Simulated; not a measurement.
# Site preference of N in place of C in C(110) slab, H on both faces (210 atoms): runs compared

Aim: make N in place of C at several sites of C(110) slab, H on both faces (210 atoms), relax each, and compare their energies.

Computed with an electronic-structure code: Kohn-Sham DFT, PBE+D3(BJ), PAW (set soft_2), plane waves.

## Step 1: The cell as built

The cell holds 210 atoms: 150 C and 60 H. Cell: a = 12.611 Å, b = 10.701 Å, c = 16.824 Å, α = 90.0°, β = 90.0°, γ = 90.0°. It derives from C (diamond-structure). Diamond-structure C (a = 3.567 Å), (110) slab of 5 atomic planes, 5 x 3 surface cells, H on the broken bonds of both faces, 10 Å of vacuum; displaced by a Gaussian of 0.02 Å. Regions: slab, 150 atoms (150 C); hydrogen, 60 atoms (60 H). Vacuum lies along c.

Limits known from the start: The Brillouin zone is sampled at Γ only, in a cell whose shortest periodic width is 11 Å.

## Step 2: The reference run

The reference is a single point at the end of the relaxation.

Every defect cell starts from the geometry of this run and is relaxed in the fixed cell.

Its input, with most atom lines left out:

```yaml
crystal:
  lattice:
    - [12.61125, 0.0, 0.0]
    - [0.0, 10.701, 0.0]
    - [0.0, 0.0, 16.82446]
  atoms:
    - { symbol: C, position: [0.89991, 0.16558, 0.35188] }
    - { symbol: C, position: [0.99994, 0.0858, 0.3519] }
    - { symbol: C, position: [0.99992, 0.00045, 0.42512] }
    - { symbol: C, position: [0.89995, 0.25101, 0.42508] }
    - { symbol: C, position: [0.89992, 0.16752, 0.50003] }
    - { symbol: C, position: [0.99987, 0.08398, 0.50004] }
    - { symbol: C, position: [0.99988, 0.00049, 0.57499] }
    [... atom lines 8 to 210 left out ...]
kpoints:
  mp_grid: { grid: [1, 1, 1] }
hamiltonian:
  xc: pbe
  dispersion: d3bj
scf:
  occupations: { method: fixed }
output:
  forces: true
  populations: true
  dos:
    method: { smearing: { sigma: 0.1 } }
    de: 0.1
    projected:
      site_lists:
        C: [C]
        H: [H]
        hydrogen: [150, 151, 152, 153, 154, 155, 156, 157, 158, 159, 160, 161, 162, 163, 164, 165, 166, 167, 168, 169, 170, 171, 172, 173, 174, 175, 176, 177, 178, 179, 180, 181, 182, 183, 184, 185, 186, 187, 188, 189, 190, 191, 192, 193, 194, 195, 196, 197, 198, 199, 200, 201, 202, 203, 204, 205, 206, 207, 208, 209]
  eigenvalues: true
  write_density: true
  write_potential: true
  volumetric_format: npy
```

* free energy per atom: -183.8681 eV/atom
* r.m.s. force component: 0.00745 eV/Å

Filled and empty levels are parted by 2.21 eV at Γ alone; the mesh holds the band edges only if they fold onto it, so the gap at this level can be narrower or closed, and states at the surface or the caps may set it.

## Step 3: The runs

Each row is one run, on 8 threads of Arm Neoverse V2, shared host. The free energy is the program's total, comparable only between runs with the same functional, potentials and atoms.

```
                                 run  atoms    outcome  ionic steps, all passes  free energy (eV)     time  host memory (GiB)
           Single point at the start    210  converged                        -        -38606.503     14 s                3.0
                          Relaxation    210  converged                        4        -38612.310     36 s                3.0
Single point at the relaxed geometry    210  converged                        -        -38612.310     32 s                3.2
           N on a site of C, site C2    210  converged                        4        -38742.973  3.8 min                5.8
          N on a site of C, site C25    210  converged                        4        -38742.767  3.7 min                5.9
          N on a site of C, site C38    210  converged                        5        -38742.768  3.9 min                5.9
```

In some runs the program notes that the exchange-correlation potential is rough where the density is thin and starting moments were not kept.

A closer look about site C2, the cheapest one, after relaxation: 10 atoms, nearest first, numbered in the order of the input, with positions taken from that point.

```
atom      x      y      z  distance (Å)  bonds
  N2   0.00   0.00   0.07          0.07      4
H152   0.00  -0.56  -0.82          0.99      1
  C1  -1.25   0.85   0.03          1.52      4
 C11   1.25   0.85   0.03          1.52      4
  C3   0.00  -0.92   1.28          1.58      4
H151  -1.17   1.40  -0.92          2.05      1
H155   1.17   1.40  -0.92          2.05      1
  C4  -1.25   1.77   1.25          2.50      4
 C14   1.25   1.77   1.25          2.50      4
 C92  -2.51  -0.01   0.00          2.51      4
```

The column of bonds counts only the pairs C-C within 1.85 Å, C-H within 1.34 Å, C-N within 1.79 Å, H-N within 1.27 Å; other neighbours, such as metal atoms beside each other in a compound, aren't counted, and periodic images can show an atom twice.

## Step 4: The sites compared

All these cells hold the same atoms, so their energies can be compared with no chemical potential.

```
site  neighbours  mean distance (Å)  atoms within 6 Å  energy over the best site (eV)  before relaxation (eV)  gain on relaxing (eV)  moment (μB)
  C2         HC3               1.42               116                            0.00                    0.00                   0.14          0.9
 C38          C4               1.54               137                            0.21                    0.14                   0.08          0.0
 C25          C4               1.55               148                            0.21                    0.13                   0.06          0.0
```

Neighbours are those of the relaxed host within 1.85 Å (C-C), 1.34 Å (C-H); other pairs aren't counted.

## Step 5: What came out

The cheapest site is C2 (4 neighbours, HC3); the dearest, C25 (4 neighbours, C4), costs 0.21 eV more. Relaxation gains 0.064 to 0.14 eV and leaves the best site the same.

Caveats: Defects are neutral and interact with their images. The reference ran with fixed occupations, but 3 of the 3 defect cells with fermi-dirac smearing of 0.025 eV, spin polarised. In the spin-polarised runs the search for a state of lower energy was switched off. Only 3 of the 150 C sites were tried; unless symmetry makes the others alike to these, a cheaper one may exist. A local or semilocal functional tends to spread out the unpaired spin of such defects. Sites that ended on different moments differ in electronic state too.

The DFT runs together took 13 min of wall time.

[Logs are printed without paths, hosts, clocks, repeated set-up lines and the standing remarks that a program may print on its own settings, such as how far it seeks lower states.]

[Hosts, paths, dates, database ids (printed as entryN), source tags and the programs' standing remarks are cut or masked in the printed files.]
